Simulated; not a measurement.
# Mg3SnO (built on the sites of a database entry of Sr3SnO): vibrational entropy S against temperature, fitted and tested on a withheld row

System: Mg3SnO (built on the sites of a database entry of Sr3SnO), 3 Mg, 1 Sn and 1 O in the cell, space group Pm-3m. Cell as run: a = 4.437, b = 4.437, c = 4.437 Å, angles 90.0, 90.0, 90.0°, 5 atoms. From the study “Lattice dynamics of Mg3SnO (built on the sites of a database entry of Sr3SnO)”.

Method: DFT RPBE, scalar-relativistic, plane waves, PAW. Settings shared by all rows: cutoff 420 eV, 8×8×8 k-mesh, 4×4×4 q-mesh, Methfessel-Paxton occupations, smearing width 0.2 eV. The program's warnings: eigensolver not converged. Spin-orbit coupling is left out, which can matter for the heavy elements here. A phonon run warned that its eigensolver left some bands unconverged in a pass. The starting cell was built on a prototype and not taken from a measurement, so the phase need not exist. These are harmonic frequencies at zero temperature: anharmonic shifts, linewidths and thermal expansion are left out.

Harmonic thermodynamic functions per atom, from the density of states. Interpolated from a 4×4×4 q mesh.

Results; the value marked ? is withheld:

```csv
temperature (K),vibrational entropy S (J/mol-atom/K)
0,0.00
50,2.40
100,9.02
200,21.37
300,30.34
400,37.08
500,42.45
600,46.88
700,50.66
800,53.95
900,56.86
1000,?
```

**Question.** What vibrational entropy S should the row at temperature = 1000 K hold? Fit a suitable law to the other rows.

**Law.** At high temperature the harmonic entropy is S = 3R [ln(T/θ₀) + 1] + b/T², with kθ₀ the geometric mean of ħω, so S − 3R ln T is a straight line in 1/T² (3R = 24.943 J/(mol K), T in K). Only rows from 300 K up are used. In symbols, S − 3R ln T = c0 + c1 (10⁴/T²), with vibrational entropy S in J/mol-atom/K.

**Fit.** Least squares on 7 rows: the means are 0.0413953 for 10⁴/T² and -112.556 for S − 3R ln T; the sums about the means are Sxx = 0.00744136 and Sxy = 0.0666795. So c1 = Sxy/Sxx = 8.9607 and c0 = -112.556 − c1 × 0.0413953 = -112.927.

```csv
temperature (K),10⁴/T²,S − 3R ln T,computed,fit,computed − fit
300,0.11111,-111.9317,30.34,30.340,0.000
400,0.0625,-112.3675,37.08,37.081,-0.001
500,0.04,-112.5635,42.45,42.445,0.005
600,0.027778,-112.6812,46.88,46.883,-0.003
700,0.020408,-112.7462,50.66,50.662,-0.002
800,0.015625,-112.7869,53.95,53.950,0.000
900,0.012346,-112.8149,56.86,56.858,0.002
```

The intercept is 3R (1 − ln θ₀), so θ₀ = exp(1 − c0/3R) = 251 K, or 175 cm⁻¹.

**Prediction.** At temperature = 1000 K, 10⁴/T² = 0.01, the fit gives S − 3R ln T = -112.8374, so the law predicts 59.466 J/mol-atom/K. The computed value is 59.46 J/mol-atom/K, within one unit of its last digit of the prediction. The row lies beyond the fitted rows, so this is an extrapolation.

The run (DFPT phonons, RPBE, Mg3SnO, 5 atoms, k-mesh 8×8×8, cutoff 420 eV, q-mesh 4×4×4) took 6 min on 8 threads of Intel Xeon Platinum 8375C at 2.90GHz (Ice Lake), shared host.

[Logs are printed without paths, hosts, clocks, repeated set-up lines and the standing remarks that a program may print on its own settings, such as how far it seeks lower states.]

[Hosts, paths, dates, database ids (printed as entryN), source tags and the programs' standing remarks are cut or masked in the printed files.]
